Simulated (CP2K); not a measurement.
# Inner-shell spectrum of 2-vinylthiophene

Where do the core excitations of 2-vinylthiophene lie (C K edge), and which settings decide that?

Method: linear-response TDDFT with core-valence separation, all-electron GAPW, in CP2K 2026.2.

**1. The structure**

Bond lengths: C1–C2 1.339 Å, C2–C3 1.426 Å, C3–C4 1.386 Å, C4–C5 1.426 Å, C5–C6 1.374 Å, C3–S7 1.728 Å, C6–S7 1.706 Å, C1–H8 1.086 Å, C1–H9 1.084 Å, C2–H10 1.088 Å, C4–H11 1.083 Å, C5–H12 1.083 Å, C6–H13 1.081 Å. Angles: C1–C2–C3 122.9°, C1–C2–H10 118.5°, C3–C2–H10 118.6°, C2–C1–H8 120.0°, C2–C1–H9 123.3°, H8–C1–H9 116.7°, C2–C3–C4 131.4°, C2–C3–S7 118.7°, C4–C3–S7 110.0°, C3–C4–C5 113.3°, C3–C4–H11 123.5°, C5–C4–H11 123.2°, C4–C5–C6 111.9°, C4–C5–H12 124.6°.

**2. Geometry**

The start structure is a rough guess, built from the bonding pattern.

run.inp reads:

```
&GLOBAL
  PROJECT mol
  RUN_TYPE GEO_OPT
  PRINT_LEVEL LOW
  PREFERRED_DIAG_LIBRARY SCALAPACK
&END GLOBAL
&MOTION
  &GEO_OPT
    OPTIMIZER BFGS
    MAX_ITER 60
    MAX_FORCE 6.0E-4
    MAX_DR 6.0E-3
    RMS_DR 3.0E-3
  &END GEO_OPT
&END MOTION
&FORCE_EVAL
  &DFT
    BASIS_SET_FILE_NAME BASIS_MOLOPT_UZH
    POTENTIAL_FILE_NAME POTENTIAL_UZH
    CHARGE 0
    &MGRID
      CUTOFF 320
      REL_CUTOFF 40
    &END MGRID
    &SCF
      EPS_SCF 1.0E-6
      MAX_SCF 60
    &END SCF
    &XC
      &XC_FUNCTIONAL PBE
      &END XC_FUNCTIONAL
    &END XC
  &END DFT
  &SUBSYS
    &CELL
      ABC 14 14 14
      PERIODIC XYZ
    &END CELL
    &TOPOLOGY
      &CENTER_COORDINATES
      &END CENTER_COORDINATES
    &END TOPOLOGY
    &COORD
      C    -2.488500    0.191300    0.104900
      C    -1.501000   -0.660900    0.407500
      C    -0.126100   -0.366900    0.172300
      C     0.492500    0.749200   -0.369800
      C     1.912800    0.635700   -0.427700
      C     2.351400   -0.566900    0.072100
      S     1.060100   -1.546900    0.605200
      H    -3.520600   -0.081300    0.304400
      H    -2.319100    1.165200   -0.339900
      H    -1.760200   -1.619700    0.852500
      H    -0.046800    1.622000   -0.715800
      H     2.575400    1.398900   -0.816700
      H     3.370300   -0.919800    0.151000
    &END COORD
    &KIND C
      BASIS_SET TZV2P-MOLOPT-PBE-GTH-q4
      POTENTIAL GTH-PBE-q4
    &END KIND
    &KIND S
      BASIS_SET TZV2P-MOLOPT-PBE-GTH-q6
      POTENTIAL GTH-PBE-q6
    &END KIND
    &KIND H
      BASIS_SET TZV2P-MOLOPT-PBE-GTH-q1
      POTENTIAL GTH-PBE-q1
    &END KIND
  &END SUBSYS
&END FORCE_EVAL
```

Started as:

```console
OMP_NUM_THREADS=2 cp2k.psmp -i run.inp -o run.out
```

Numbers of over 12 decimals in the logs are rounded to 6 here.

What it wrote:

```text
 [... set-up and first SCF ...]
    19 DIIS/Diag.  0.31E-06    1.9     0.00000040       -47.8629710520 -4.26E-13
  *** SCF run converged in    19 steps ***
  Electronic density on regular grids:        -35.9999999999        0.0000000001
  Core density on regular grids:               35.9999999969       -0.0000000031
  Total charge density on r-space grids:       -0.0000000030
  Total charge density g-space grids:          -0.0000000030
  Overlap energy of the core charge distribution:               3.92979e-06
[...]
Total charge density on r-space grids:       -0.0000000030
  Total charge density g-space grids:          -0.0000000030
  Overlap energy of the core charge distribution:               3.45239e-06
  Self energy of the core charge distribution:               -112.601054
  Core Hamiltonian energy:                                     33.270319
  Hartree energy:                                              46.247538
  Exchange-correlation energy:                                -14.781420
  Total energy:                                               -47.864613
 ENERGY| Total FORCE_EVAL ( QS ) energy [hartree]            -47.864613
```

Elapsed: 5.4 min, on 2 threads of Arm Neoverse V1, shared host; peak memory 1.6 GiB.

The optimisation converged. Bond lengths (Å): C1–C2 1.346, C2–C3 1.454, C3–C4 1.388, C3–S7 1.737, C4–C5 1.416, C5–C6 1.381, C6–S7 1.712, C–H 1.085 to 1.093.

**3. C K edge, PBEh(45%), aug-cc-pVDZ**

One atom of each bonding pattern is excited: C1 (bonded to C and 2 H), C2 (bonded to 2 C and H), C3 (bonded to 2 C and S), C4 (bonded to 2 C and H), C5 (bonded to 2 C and H) and C6 (bonded to C, S and H).

run.inp reads:

```
&GLOBAL
  PROJECT mol
  RUN_TYPE ENERGY
  PRINT_LEVEL LOW
  PREFERRED_DIAG_LIBRARY SCALAPACK
&END GLOBAL
&FORCE_EVAL
  &DFT
    BASIS_SET_FILE_NAME EMSL_BASIS_SETS
    POTENTIAL_FILE_NAME POTENTIAL
    AUTO_BASIS RI_XAS MEDIUM
    CHARGE 0
    &MGRID
      CUTOFF 300
      REL_CUTOFF 50
      NGRIDS 5
    &END MGRID
    &QS
      METHOD GAPW
    &END QS
    &POISSON
      PERIODIC NONE
      PSOLVER WAVELET
    &END POISSON
    &SCF
      SCF_GUESS ATOMIC
      EPS_SCF 1.0E-07
      MAX_SCF 60
    &END SCF
    &XC
      &XC_FUNCTIONAL
        &HYB_GGA_XC_PBEH
          _BETA 0.45
        &END HYB_GGA_XC_PBEH
      &END XC_FUNCTIONAL
      &HF
        FRACTION 0.45
        &MEMORY
          MAX_MEMORY 4800
        &END MEMORY
      &END HF
    &END XC
    &XAS_TDP
      &DONOR_STATES
        DEFINE_EXCITED BY_INDEX
        ATOM_LIST 1 2 3 4 5 6
        STATE_TYPES 1s 1s 1s 1s 1s 1s
        N_SEARCH 11
        LOCALIZE
      &END DONOR_STATES
      TAMM_DANCOFF T
      N_EXCITED 30
      GRID C 150 200
      &KERNEL
        RI_REGION 3
        &XC_FUNCTIONAL
          &HYB_GGA_XC_PBEH
            _BETA 0.45
          &END HYB_GGA_XC_PBEH
        &END XC_FUNCTIONAL
        &EXACT_EXCHANGE
          FRACTION 0.45
        &END EXACT_EXCHANGE
      &END KERNEL
    &END XAS_TDP
    &LOCALIZE
    &END LOCALIZE
  &END DFT
  &SUBSYS
    &CELL
      ABC 15 15 15
      PERIODIC NONE
    &END CELL
    &TOPOLOGY
      &CENTER_COORDINATES
      &END CENTER_COORDINATES
    &END TOPOLOGY
    &COORD
      C    -2.546739    0.189272    0.106515
      C    -1.518226   -0.629323    0.396174
      C    -0.109007   -0.354087    0.169493
      C     0.524388    0.756095   -0.372827
      C     1.933482    0.626832   -0.425066
      C     2.377838   -0.580333    0.077228
      S     1.070744   -1.550103    0.609725
      H    -3.571244   -0.112683    0.316265
      H    -2.402444    1.172481   -0.341807
      H    -1.741901   -1.600885    0.844947
      H    -0.016489    1.633353   -0.721909
      H     2.601578    1.391097   -0.817154
      H     3.398020   -0.941716    0.158415
    &END COORD
    &KIND C
      BASIS_SET aug-cc-pVDZ
      POTENTIAL ALL
    &END KIND
    &KIND S
      BASIS_SET aug-cc-pVDZ
      POTENTIAL ALL
    &END KIND
    &KIND H
      BASIS_SET aug-cc-pVDZ
      POTENTIAL ALL
    &END KIND
  &END SUBSYS
&END FORCE_EVAL
```

What it wrote:

```text
[banner, memory and clock lines left out]
 [... set-up lines ...]
 [... banner ...]
 TOTAL NUMBERS AND MAXIMUM NUMBERS
  Total number of            - Atomic kinds:                                   3
                             - Atoms:                                         13
                             - Shell sets:                                    86
                             - Shells:                                        95
                             - Primitive Cartesian functions:                168
                             - Cartesian basis functions:                    233
                             - Spherical basis functions:                    219
  Maximum angular momentum of the orbital basis functions:                     2
 SCF PARAMETERS         Density guess:                                    ATOMIC
                        max_scf:                                              60
                        max_scf_history:                                       0
                        max_diis:                                              4
                        eps_scf:                                        1.00E-07
                        eps_scf_history:                                0.00E+00
                        eps_diis:                                       1.00E-01
                        eps_eigval:                                     1.00E-05
                        level_shift [a.u.]:                             0.000000
                        Mixing method:                           DIRECT_P_MIXING
                        No outer SCF
 Extrapolation method: initial_guess
 Number of electrons:                                                         58
 Number of occupied orbitals:                                                 29
 Number of molecular orbitals:                                                29
 Number of orbital functions:                                                219
 Number of independent orbital functions:                                    219
 SCF WAVEFUNCTION OPTIMIZATION
  Step     Update method      Time    Convergence         Total energy    Change
     1 P_Mix/Diag. 0.40E+00   27.9     2.05105440      -632.2074762468 -6.32E+02
     2 P_Mix/Diag. 0.40E+00    5.3     1.24830913      -631.0984946337  1.11E+00
     3 P_Mix/Diag. 0.40E+00    5.3     0.72513358      -630.5916982876  5.07E-01
     4 P_Mix/Diag. 0.40E+00    5.2     0.42328764      -630.3472368116  2.44E-01
     5 P_Mix/Diag. 0.40E+00    5.2     0.24608801      -630.2226905843  1.25E-01
     6 P_Mix/Diag. 0.40E+00    5.2     0.14239844      -630.1561755156  6.65E-02
     7 P_Mix/Diag. 0.40E+00    5.3     0.08188671      -630.1193257617  3.68E-02
     8 DIIS/Diag.  0.17E-02    5.2     0.07328368      -630.0983620402  2.10E-02
     9 DIIS/Diag.  0.19E-03    5.2     0.00032748      -630.0686702550  2.97E-02
    10 DIIS/Diag.  0.15E-03    5.3     0.00077609      -630.0686702939 -3.89E-08
    11 DIIS/Diag.  0.76E-04    5.3     0.00023487      -630.0686705243 -2.30E-07
    12 DIIS/Diag.  0.14E-04    5.2     0.00003276      -630.0686705375 -1.31E-08
    13 DIIS/Diag.  0.91E-05    5.2     0.00001445      -630.0686705378 -3.57E-10
    14 DIIS/Diag.  0.38E-05    5.7     0.00000557      -630.0686705379 -1.13E-10
    15 DIIS/Diag.  0.11E-05    5.2     0.00000197      -630.0686705379 -1.44E-11
    16 DIIS/Diag.  0.33E-06    5.1     0.00000074      -630.0686705379 -5.34E-12
    17 DIIS/Diag.  0.28E-06    5.1     0.00000032      -630.0686705379  0.00E+00
    18 DIIS/Diag.  0.50E-07    5.1     0.00000005      -630.0686705379  3.41E-13
  *** SCF run converged in    18 steps ***
  Electronic density on regular grids:        -39.8851677784       18.1148322216
  Core density on regular grids:               58.0000000000       -0.0000000000
  Hard and soft densities (Lebedev):         -278.6669370991     -260.5521049897
  Total Rho_soft + Rho1_hard - Rho1_soft      -57.9999998878
  Total charge density (r-space):               0.0000001122
  Total Rho_soft + Rho0_soft (g-space):         0.0000002180
  Overlap energy of the core charge distribution:               1.33781e-05
  Self energy of the core charge distribution:               -355.082816
  Core Hamiltonian energy:                                   -269.600936
  Hartree energy:                                             120.523075
  Exchange-correlation energy:                                -10.700343
  Hartree-Fock Exchange energy:                               -26.196523
  GAPW| Exc from hard and soft atomic rho1:                   -23.184828
  GAPW| local Eh = 1 center integrals:                        -65.826314
  Total energy:                                              -630.068671
  !===========================================================================!
  !                              XAS TDP                                      !
  !    Starting TDDFPT driven X-rays absorption spectroscopy calculations     !
  !===========================================================================!
  # Create and initialize the XAS_TDP environment
 LOCALIZE| The spread relative to a set of orbitals is computed
 LOCALIZE| Orbitals to be localized: Those with index between          1 and       11
 LOCALIZE| Spread defined by the Berry phase operator
[...]
# Diagonalize localized MOs wrt the KS matrix in the subspace of each excited
    atom for better donor state identification.
  # Assign the relevant subset of the   11  lowest energy MOs to excited atoms
                    Associated    Associated        Distance to   MO spread (Ang^2)
  Spin  MO index    atom index     atom kind    MO center (Ang)   -w_i ln(|z_ij|^2)
     1         2             3             C          3.652E-05           2.756E-02
     1         3             6             C          3.485E-05           2.756E-02
     1         4             2             C          2.667E-05           2.757E-02
     1         5             5             C          1.245E-05           2.757E-02
     1         6             4             C          1.505E-05           2.757E-02
     1         7             1             C          2.194E-06           2.757E-02
  # Integrating the xc kernel on the atomic grids ...
      Excited atom, natoms in RI_REGION:
                 1                    6
                 2                    9
                 3                   10
                 4                    9
                 5                    8
                 6                    7
  # Computing the RI 3-center Coulomb integrals ...
  # Computing the RI 3-center Exchange integrals for batch    1(/   3) of 2 atoms of kind: C
  # Start of calculations for donor state of type 1s for atom   4 of kind C
    The following localized MO(s) have been associated with the donor state(s)
    based on the overlap with the components of a minimal STO basis:
                                             Spin   MO index     overlap(sum)
                                                1          6          0.97250
    The next best overlap for spin 1 is 0.00000 for MO with index    1
    Mulliken population analysis retricted to the associated MO(s) yields:
                                                  Spin  MO index     charge
                                                     1         6      0.970
    Calculations done:
    First singlet XAS excitation energy (eV):                281.296789
  # Start of calculations for donor state of type 1s for atom   6 of kind C
    The following localized MO(s) have been associated with the donor state(s)
    based on the overlap with the components of a minimal STO basis:
                                             Spin   MO index     overlap(sum)
                                                1          3          0.98187
    The next best overlap for spin 1 is 0.00000 for MO with index    1
    Mulliken population analysis retricted to the associated MO(s) yields:
                                                  Spin  MO index     charge
                                                     1         3      0.981
    Calculations done:
    First singlet XAS excitation energy (eV):                281.731429
  # Computing the RI 3-center Exchange integrals for batch    2(/   3) of 2 atoms of kind: C
  # Start of calculations for donor state of type 1s for atom   3 of kind C
    The following localized MO(s) have been associated with the donor state(s)
    based on the overlap with the components of a minimal STO basis:
                                             Spin   MO index     overlap(sum)
                                                1          2          0.97724
    The next best overlap for spin 1 is 0.00000 for MO with index    1
    Mulliken population analysis retricted to the associated MO(s) yields:
                                                  Spin  MO index     charge
                                                     1         2      0.976
    Calculations done:
    First singlet XAS excitation energy (eV):                281.932743
  # Start of calculations for donor state of type 1s for atom   5 of kind C
    The following localized MO(s) have been associated with the donor state(s)
    based on the overlap with the components of a minimal STO basis:
                                             Spin   MO index     overlap(sum)
                                                1          5          0.97854
    The next best overlap for spin 1 is 0.00000 for MO with index    1
    Mulliken population analysis retricted to the associated MO(s) yields:
                                                  Spin  MO index     charge
                                                     1         5      0.977
    Calculations done:
    First singlet XAS excitation energy (eV):                281.826480
  # Computing the RI 3-center Exchange integrals for batch    3(/   3) of 2 atoms of kind: C
  # Start of calculations for donor state of type 1s for atom   1 of kind C
    The following localized MO(s) have been associated with the donor state(s)
    based on the overlap with the components of a minimal STO basis:
                                             Spin   MO index     overlap(sum)
                                                1          7          0.98332
    The next best overlap for spin 1 is 0.00000 for MO with index    1
    Mulliken population analysis retricted to the associated MO(s) yields:
                                                  Spin  MO index     charge
                                                     1         7      0.982
    Calculations done:
    First singlet XAS excitation energy (eV):                280.569048
  # Start of calculations for donor state of type 1s for atom   2 of kind C
    The following localized MO(s) have been associated with the donor state(s)
    based on the overlap with the components of a minimal STO basis:
                                             Spin   MO index     overlap(sum)
                                                1          4          0.98199
    The next best overlap for spin 1 is 0.00000 for MO with index    1
    Mulliken population analysis retricted to the associated MO(s) yields:
                                                  Spin  MO index     charge
                                                     1         4      0.981
    Calculations done:
    First singlet XAS excitation energy (eV):                281.186343
  !===========================================================================!
  !     End of TDDFPT driven X-rays absorption spectroscopy calculations      !
  !===========================================================================!
 ENERGY| Total FORCE_EVAL ( QS ) energy [hartree]           -630.068671
```

The job ended after 2.5 min (2 threads; peak memory 2.9 GiB).

[end of part 1 of 2]

[Banner, clock and machine lines of the logs are left out without a mark of their own.]

[Logs are printed without paths, hosts, clocks, repeated set-up lines and the standing remarks that a program may print on its own settings, such as how far it seeks lower states.]

[Hosts, paths, dates, database ids (printed as entryN), source tags and the programs' standing remarks are cut or masked in the printed files.]
